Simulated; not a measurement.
# Simulated STM of Cu(110)-(1x2) missing row, part 3 of 4

Wanted: filled- and empty-state images of Cu(110)-(1x2) missing row.

Plane-wave DFT, PBE-D3(BJ), built-in PAW (the session's first sound run).

So far, work function, upper face (eV): step 2 (relaxation) 4.55; step 3 (images and spectra) 4.55.

### 4. Another functional: hamiltonian.xc = "lda"

This step: plane-wave DFT, LDA, built-in PAW; Tersoff-Hamann images, but for the change named below.

The geometry is kept and the functional is LDA; other changes against the main runs: but for the change named below files and no dispersion term, which doesn't act on the electrons.

File input.yaml:

```yaml
crystal:
  lattice:
    - [7.22, 0.0, 0.0]
    - [0.0, 2.5526554801, 0.0]
    - [0.0, 0.0, 22.1053109602]
  atoms:
    - { symbol: Cu, position: [0.0, 0.0, 0.384522978] }
    - { symbol: Cu, position: [0.5, 0.0, 0.384522978] }
    - { symbol: Cu, position: [0.25, 0.5, 0.442261489] }
    - { symbol: Cu, position: [0.75, 0.5, 0.442261489] }
    - { symbol: Cu, position: [0.0, 0.0, 0.4977827025] }
    - { symbol: Cu, position: [0.5, 0.0, 0.5009492334] }
    - { symbol: Cu, position: [0.2544770604, 0.5, 0.5562402429] }
    - { symbol: Cu, position: [0.7455229396, 0.5, 0.5562402429] }
    - { symbol: Cu, position: [0.0, 0.0, 0.6072900801] }
kpoints:
  mp_grid: { grid: [8, 24, 1] }
hamiltonian:
  xc: lda
scf:
  occupations: { method: fermi_dirac, width: 0.05 }
  convergence: { dr2_threshold: 1.0e-09 }
  n_extra_bands: 20
efield:
  axis: 3
  dipole_correction: true
  ramp_position: 0.97
  ramp_width: 0.06
output:
  band_densities: [{ e_range: [-1.0, 0] }, { e_range: [0, 1.0] }]
  write_potential: true
  write_density: true
  volumetric_format: npy
```

Launch:

```sh
> dft run input.yaml --threads 4 --pin off --max-ram 6144MiB --backend cpu --events-out ev --progress --plain --runs-dir out
```

Numbers of over 12 decimals in the logs are rounded to 6 here.

Log:

```text
[...]
Crystal: 9 atoms, lattice volume = 407.405 Å³
Basis set: ecut = 420 eV, 7981 PW (Γ)
Bands: 106, of which v1, the nominal top of the filled ones, is band 86 counted from 1 (85 counted from 0)
Symmetry: 4 space group operations
[...]
k-points: 65 of 192
[...]
SCF iter   1: F=—  HF=-58996.297711 eV  |F-HF|=—  |Δ(HF+E_count)|=         —  Δρ=1.17e-2  dr2=3.58e-1  ethr=1.77e-3  p=-0.026 e·Å  D=-1.14e-2 V/Å  ΔV_dip=0.25 eV  dr2_dipole=1.27e-2  V_vac-E_F(+/−)=4.85/4.60 eV  ⟨swp⟩=8.8  Hψ=31834  notcnv=0  defer=390
[...]
SCF iter  13: F=-58996.234270 eV  HF=-58996.234270 eV  |F-HF|=3.62e-9  |Δ(HF+E_count)|=   1.01e-9  Δρ=3.60e-7  dr2=3.90e-10  ethr=1.00e-12  p=-0.015 e·Å  D=-6.88e-3 V/Å  ΔV_dip=0.15 eV  dr2_dipole=7.16e-12  V_vac-E_F(+/−)=4.91/4.76 eV  ⟨swp⟩=16.5  Hψ=35760  notcnv=0
[...]
SCF 1 converged in 13 iterations: F = -58996.234270 eV  dr2 = 3.90e-10
[...]
SCF converged after 13 iterations
Free energy (F): -58996.234270 eV
[...]
Internal energy: -58996.208424 eV  (E = F + TS)
E sigma→0 (E₀):  -58996.221347 eV
Entropy (-TS):   -0.025846 eV (-2.872 meV/atom)
Fermi energy:    0.719978 eV
Dipole field:    D = -0.006873 V/Å  (p = -0.015474 e·Å, saw-weighted, corrected)
Work function:   Φ+ = 4.9075 eV   Φ− = 4.7555 eV
[...]
--- Band table (eV; the first three rows and the last of 65) ---
  k-point 0: bands = [... 82 lower, -0.7708, -0.7228, -0.6251, -0.6212, -0.1927, 0.0106, 1.1498, 1.5936, ... 16 higher]
  k-point 1: bands = [... 82 lower, -0.7853, -0.7329, -0.6668, -0.5382, -0.0903, 0.0748, 1.2541, 1.6344, ... 16 higher]
  k-point 2: bands = [... 82 lower, -0.7622, -0.7519, -0.7241, -0.4066, 0.1324, 0.2477, 1.5340, 1.7547, ... 16 higher]
  k-point 64: bands = [... 82 lower, 0.9486, 0.9684, 1.0043, 2.3677, 2.5133, 2.8217, 3.0316, 3.9823, ... 16 higher]
--- Band densities, each state counted as filled ---
  window                                       electrons  max residual (eV)  cut levels
  e_range: [-1, 0]                              3.083333             4.3e-6           0
  e_range: [0, 1]                               3.093750             4.7e-4           0
```

It took 53 s on 4 threads of Intel Xeon 6975P-C (Granite Rapids), shared host; peak memory 3.1 GiB; 3.5 min of CPU time.

This step gave:

| Quantity | Value |
| --- | --- |
| energy at zero smearing | -58996.2213 eV |
| work function, upper face | 4.907 eV |
| work function, lower face | 4.756 eV |
| dipole along the normal | -0.01547 e·Å |
| decay constant at -1 V | 1.252 Å⁻¹ |
| decay constant at +1 V | 1.150 Å⁻¹ |
| step between the vacuum levels | 0.1519 eV |

Tip height over the top atom over a1 and a2. Constant current at the density 3.373e-05 e/Å^3, sample bias -1 V.

Ten even steps from '_' (2.83 Å) to '@' (3.79 Å):
```
@@@@@@@@%%##**++==::..________..::==++**##%%@@@@@@
@@@@@@@@%%##**++==::..________..::==++**##%%@@@@@@
@@@@@@@@%%##**++==::..________..::==++**##%%@@@@@@
@@@@@@@@%%##**++==::..________..::==++**##%%@@@@@@
@@@@@@@@%%##**++==::..________..::==++**##%%@@@@@@
@@@@@@@@%%##**++==::..________..::==++**##%%@@@@@@
@@@@@@@@%%##**++==::..________..::==++**##%%@@@@@@
@@@@@@@@%%##**++==::..________..::==++**##%%@@@@@@
@@@@@@@@%%##**++--::..________..::--++**##%%@@@@@@
@@@@@@@@%%##**++==::..________..::==++**##%%@@@@@@
@@@@@@@@%%##**++==::..________..::==++**##%%@@@@@@
@@@@@@@@%%##**++==::..________..::==++**##%%@@@@@@
@@@@@@@@%%##**++==::..________..::==++**##%%@@@@@@
@@@@@@@@%%##**++==::..________..::==++**##%%@@@@@@
@@@@@@@@%%##**++==::..________..::==++**##%%@@@@@@
@@@@@@@@%%##**++==::..________..::==++**##%%@@@@@@
@@@@@@@@%%##**++==::..________..::==++**##%%@@@@@@
@@@@@@@@%%##**++==::..________..::==++**##%%@@@@@@
```
Columns: a1 from 0 to 0.96; rows upwards: a2 from 0 to 0.944.

Tip height over the top atom over a1 and a2. Constant current at the density 3.537e-05 e/Å^3, sample bias +1 V.

Values in Å, 12 rows by 16 columns, each cell a mean:
```
3.77 3.75 3.68 3.58 3.44 3.25 3.06 2.86 2.81 2.93 3.12 3.33 3.49 3.62 3.71 3.76
3.77 3.75 3.68 3.58 3.44 3.25 3.06 2.86 2.81 2.93 3.12 3.33 3.49 3.62 3.71 3.76
3.77 3.74 3.68 3.58 3.44 3.25 3.06 2.86 2.81 2.93 3.12 3.32 3.49 3.62 3.71 3.76
3.77 3.74 3.68 3.58 3.44 3.25 3.06 2.86 2.81 2.93 3.12 3.32 3.49 3.62 3.71 3.75
3.77 3.74 3.68 3.57 3.43 3.25 3.05 2.86 2.81 2.93 3.12 3.32 3.49 3.61 3.71 3.75
3.77 3.74 3.68 3.57 3.43 3.25 3.05 2.86 2.81 2.93 3.12 3.32 3.49 3.61 3.71 3.75
3.77 3.74 3.68 3.57 3.43 3.25 3.05 2.86 2.81 2.93 3.12 3.32 3.49 3.61 3.71 3.75
3.77 3.74 3.68 3.58 3.43 3.25 3.05 2.86 2.81 2.93 3.12 3.32 3.49 3.61 3.71 3.75
3.77 3.74 3.68 3.58 3.44 3.25 3.06 2.86 2.81 2.93 3.12 3.32 3.49 3.62 3.71 3.76
3.77 3.74 3.68 3.58 3.44 3.25 3.06 2.86 2.81 2.93 3.12 3.33 3.49 3.62 3.71 3.76
3.77 3.75 3.68 3.58 3.44 3.25 3.06 2.86 2.81 2.93 3.12 3.33 3.49 3.62 3.71 3.76
3.77 3.75 3.68 3.58 3.44 3.25 3.06 2.86 2.81 2.93 3.12 3.33 3.49 3.62 3.71 3.76
```
Columns: a1 from 0 to 0.96; rows upwards: a2 from 0 to 0.944.

The work function comes to 4.91 eV, +0.35 eV from the first level.

### 5. Another functional: hamiltonian.xc = "rpbe"

This step: plane-wave DFT, RPBE, built-in PAW; Tersoff-Hamann images, but for the change named below.

The geometry is kept and the functional is RPBE; other changes against the main runs: but for the change named below files and no dispersion term, which doesn't act on the electrons.

input.yaml, as its differences from that of step 4:

```diff
@@ -18,3 +18,3 @@
 hamiltonian:
-  xc: lda
+  xc: rpbe
 scf:
```

Log:

```text
[...]
Crystal: 9 atoms, lattice volume = 407.405 Å³
Basis set: ecut = 420 eV, 7981 PW (Γ)
Bands: 106, of which v1, the nominal top of the filled ones, is band 86 counted from 1 (85 counted from 0)
Symmetry: 4 space group operations
[...]
k-points: 65 of 192
[...]
SCF iter   1: F=—  HF=-59670.096681 eV  |F-HF|=—  |Δ(HF+E_count)|=         —  Δρ=5.69e-3  dr2=1.40e-1  ethr=1.77e-3  p=-0.026 e·Å  D=-1.14e-2 V/Å  ΔV_dip=0.25 eV  dr2_dipole=1.14e-2  V_vac-E_F(+/−)=4.38/4.12 eV  ⟨swp⟩=8.7  Hψ=30624  notcnv=0  defer=421
[...]
SCF iter  13: F=-59670.097230 eV  HF=-59670.097230 eV  |F-HF|=5.36e-9  |Δ(HF+E_count)|=   1.30e-8  Δρ=3.81e-7  dr2=3.99e-10  ethr=1.00e-12  p=-0.017 e·Å  D=-7.33e-3 V/Å  ΔV_dip=0.16 eV  dr2_dipole=1.93e-12  V_vac-E_F(+/−)=4.38/4.22 eV  ⟨swp⟩=16.2  Hψ=29040  notcnv=0
SCF 1 converged in 13 iterations: F = -59670.097230 eV  dr2 = 3.99e-10
[...]
SCF converged after 13 iterations
Free energy (F): -59670.097230 eV
[...]
Internal energy: -59670.071546 eV  (E = F + TS)
E sigma→0 (E₀):  -59670.084388 eV
Entropy (-TS):   -0.025683 eV (-2.854 meV/atom)
Fermi energy:    1.269522 eV
Dipole field:    D = -0.007331 V/Å  (p = -0.016505 e·Å, saw-weighted, corrected)
Work function:   Φ+ = 4.3850 eV   Φ− = 4.2229 eV
[...]
--- Band table (eV; the first three rows and the last of 65) ---
  k-point 0: bands = [... 82 lower, -0.2115, -0.1635, -0.0676, -0.0646, 0.3526, 0.5570, 1.6697, 2.1225, ... 16 higher]
  k-point 1: bands = [... 82 lower, -0.2316, -0.1724, -0.1067, 0.0159, 0.4567, 0.6221, 1.7745, 2.1637, ... 16 higher]
  k-point 2: bands = [... 82 lower, -0.2066, -0.1928, -0.1630, 0.1477, 0.6814, 0.7968, 2.0549, 2.2849, ... 16 higher]
  k-point 64: bands = [... 82 lower, 1.4978, 1.5121, 1.5497, 2.9052, 3.0769, 3.3682, 3.5782, 4.5230, ... 16 higher]
--- Band densities, each state counted as filled ---
  window                                       electrons  max residual (eV)  cut levels
  e_range: [-1, 0]                              3.104167             1.9e-6           0
  e_range: [0, 1]                               3.072917             4.8e-4           0
```

It took 51 s on 4 threads; peak memory 3.1 GiB.

This step gave:

| Property | Result |
| --- | --- |
| energy at zero smearing | -59670.0844 eV |
| work function, upper face | 4.385 eV |
| work function, lower face | 4.223 eV |
| dipole along the normal | -0.01650 e·Å |
| decay constant at -1 V | 1.177 Å⁻¹ |
| decay constant at +1 V | 1.061 Å⁻¹ |
| step between the vacuum levels | 0.1621 eV |

Tip height over the top atom over a1 and a2. Constant current at the density 4.686e-05 e/Å^3, sample bias -1 V.

Values in Å, 12 rows by 16 columns, each cell a mean:
```
3.79 3.76 3.68 3.56 3.40 3.20 3.02 2.87 2.83 2.92 3.08 3.28 3.46 3.61 3.72 3.77
3.79 3.76 3.68 3.56 3.40 3.20 3.02 2.87 2.83 2.92 3.08 3.28 3.46 3.61 3.72 3.77
3.79 3.76 3.68 3.56 3.40 3.20 3.02 2.87 2.83 2.92 3.08 3.28 3.46 3.60 3.71 3.77
3.79 3.76 3.68 3.56 3.40 3.20 3.02 2.87 2.83 2.92 3.08 3.28 3.46 3.60 3.71 3.77
3.78 3.75 3.67 3.55 3.39 3.20 3.02 2.87 2.83 2.92 3.08 3.28 3.46 3.60 3.71 3.77
3.78 3.75 3.67 3.55 3.39 3.20 3.02 2.87 2.83 2.92 3.08 3.28 3.45 3.60 3.71 3.77
3.78 3.75 3.67 3.55 3.39 3.20 3.02 2.87 2.83 2.92 3.08 3.28 3.46 3.60 3.71 3.77
3.79 3.75 3.67 3.55 3.39 3.20 3.02 2.87 2.83 2.92 3.08 3.28 3.46 3.60 3.71 3.77
3.79 3.76 3.68 3.56 3.40 3.20 3.02 2.87 2.83 2.92 3.08 3.28 3.46 3.60 3.71 3.77
3.79 3.76 3.68 3.56 3.40 3.20 3.02 2.87 2.83 2.92 3.08 3.28 3.46 3.60 3.72 3.77
3.79 3.76 3.68 3.56 3.40 3.20 3.02 2.87 2.83 2.92 3.08 3.28 3.46 3.61 3.72 3.77
3.79 3.76 3.68 3.56 3.40 3.20 3.02 2.87 2.83 2.92 3.08 3.28 3.46 3.61 3.72 3.77
```
Columns: a1 from 0 to 0.96; rows upwards: a2 from 0 to 0.944.

Tip height over the top atom over a1 and a2. Constant current at the density 5.154e-05 e/Å^3, sample bias +1 V.

Ten even steps from '0' (2.79 Å) to '9' (3.78 Å):
```
9999887643200002346788999
9999887643200002346788999
9999887643200002346788999
9999887643200002346788999
9999887643200002346788999
9999887643200002346788999
9999877643200002346778999
9999877643200002346778999
9999877643200002346778999
9999877643200002346778999
9999877643200002346778999
9999887643200002346788999
9999887643200002346788999
9999887643200002346788999
9999887643200002346788999
9999887643200002346788999
9999887643200002346788999
9999887643200002346788999
```
Columns: a1 from 0 to 0.96; rows upwards: a2 from 0 to 0.944.

The work function comes to 4.38 eV, -0.17 eV from the first level.

### 6. A changed input

This step: plane-wave DFT, PBE-D3(BJ), built-in PAW; Tersoff-Hamann images.

A run with a changed input: it repeats the earlier run that gave the images with kpoints.mp_grid.grid from [8, 24, 1] to [2, 6, 1]; its output block differs too.

input.yaml, as its differences from that of step 5:

```diff
@@ -16,5 +16,6 @@
 kpoints:
-  mp_grid: { grid: [8, 24, 1] }
+  mp_grid: { grid: [2, 6, 1] }
 hamiltonian:
-  xc: rpbe
+  xc: pbe
+  dispersion: d3bj
 scf:
```

Log:

```text
[...]
Crystal: 9 atoms, lattice volume = 407.405 Å³
Basis set: ecut = 420 eV, 7981 PW (Γ)
Bands: 106, of which v1, the nominal top of the filled ones, is band 86 counted from 1 (85 counted from 0)
Symmetry: 4 space group operations
[...]
k-points: 8 of 12
[...]
SCF iter   1: F=—  HF=-59625.985414 eV  |F-HF|=—  |Δ(HF+E_count)|=         —  Δρ=2.51e-3  dr2=1.37e-1  ethr=1.77e-3  p=-0.026 e·Å  D=-1.14e-2 V/Å  ΔV_dip=0.25 eV  dr2_dipole=1.54e-2  V_vac-E_F(+/−)=4.43/4.18 eV  ⟨swp⟩=9.2  Hψ=3886  notcnv=0  defer=57
[...]
SCF iter  17: F=-59625.986770 eV  HF=-59625.986770 eV  |F-HF|=3.56e-9  |Δ(HF+E_count)|=   9.01e-9  Δρ=4.36e-7  dr2=7.45e-10  ethr=1.00e-12  p=-0.017 e·Å  D=-7.50e-3 V/Å  ΔV_dip=0.17 eV  dr2_dipole=6.08e-11  V_vac-E_F(+/−)=4.49/4.32 eV  ⟨swp⟩=18.9  Hψ=3616  notcnv=0
SCF 1 converged in 17 iterations: F = -59625.986770 eV  dr2 = 7.45e-10
[...]
SCF converged after 17 iterations
Free energy (F): -59625.986770 eV
[...]
Internal energy: -59625.934969 eV  (E = F + TS)
E sigma→0 (E₀):  -59625.960870 eV
Entropy (-TS):   -0.051800 eV (-5.756 meV/atom)
Fermi energy:    1.169846 eV
Dipole field:    D = -0.007510 V/Å  (p = -0.016908 e·Å, saw-weighted, corrected)
Work function:   Φ+ = 4.4881 eV   Φ− = 4.3221 eV
[...]
--- Band table (eV; the first three rows and the last of 8) ---
  k-point 0: bands = [... 82 lower, -0.3544, -0.3427, -0.2303, -0.2154, 0.2029, 0.3951, 1.5050, 1.9463, ... 16 higher]
  k-point 1: bands = [... 82 lower, -0.2986, -0.2155, -0.1660, 0.2955, 1.1007, 1.1779, 2.5615, 2.7757, ... 16 higher]
  k-point 2: bands = [... 82 lower, -0.3234, 0.4636, 0.5747, 1.4638, 2.6827, 2.7819, 4.0964, 4.9795, ... 16 higher]
  k-point 7: bands = [... 82 lower, 1.3339, 1.3367, 1.3655, 2.7543, 2.9104, 3.1965, 3.3860, 4.3661, ... 16 higher]
--- Band densities, each state counted as filled ---
  window                                       electrons  max residual (eV)  cut levels
  e_range: [-1, 0]                              3.166667             2.7e-6           0
  e_range: [0, 1]                               3.500000             1.7e-4           0
```

Run time: 6.7 s. Hardware: 4 threads; peak memory 1.2 GiB.

```
                                    quantity  this run  earlier run  difference
              work function, upper face (eV)     4.488        4.554      -0.065
              work function, lower face (eV)     4.322        4.400      -0.078
               dipole along the normal (e·Å)  -0.01691     -0.01565     -0.0013
                decay constant at -1 V (Å⁻¹)     1.211        1.203      0.0076
corrugation at -1 V, setpoint from 3.5 Å (Å)     1.069       0.9770       0.092
                decay constant at +1 V (Å⁻¹)     1.019        1.093      -0.075
corrugation at +1 V, setpoint from 3.5 Å (Å)    0.9535        1.003      -0.049
```

What moves beyond 0.01 in its unit (for the dipole 0.5 % and 5e-5 e·Å, for corrugations under 0.1 Å a tenth of their size): dipole along the normal (-0.00126 e·Å), corrugation at -1 V, setpoint from 3.5 Å (+0.092 Å), work function, lower face (-0.0779 eV), decay constant at +1 V (-0.0746 Å⁻¹) and work function, upper face (-0.0655 eV), among others.

The change shows in the results, which are not taken further.

(Part 3 of 4 ends here.)

[Logs are printed without paths, hosts, clocks, repeated set-up lines and the standing remarks that a program may print on its own settings, such as how far it seeks lower states.]

[Hosts, paths, dates, database ids (printed as entryN), source tags and the programs' standing remarks are cut or masked in the printed files.]
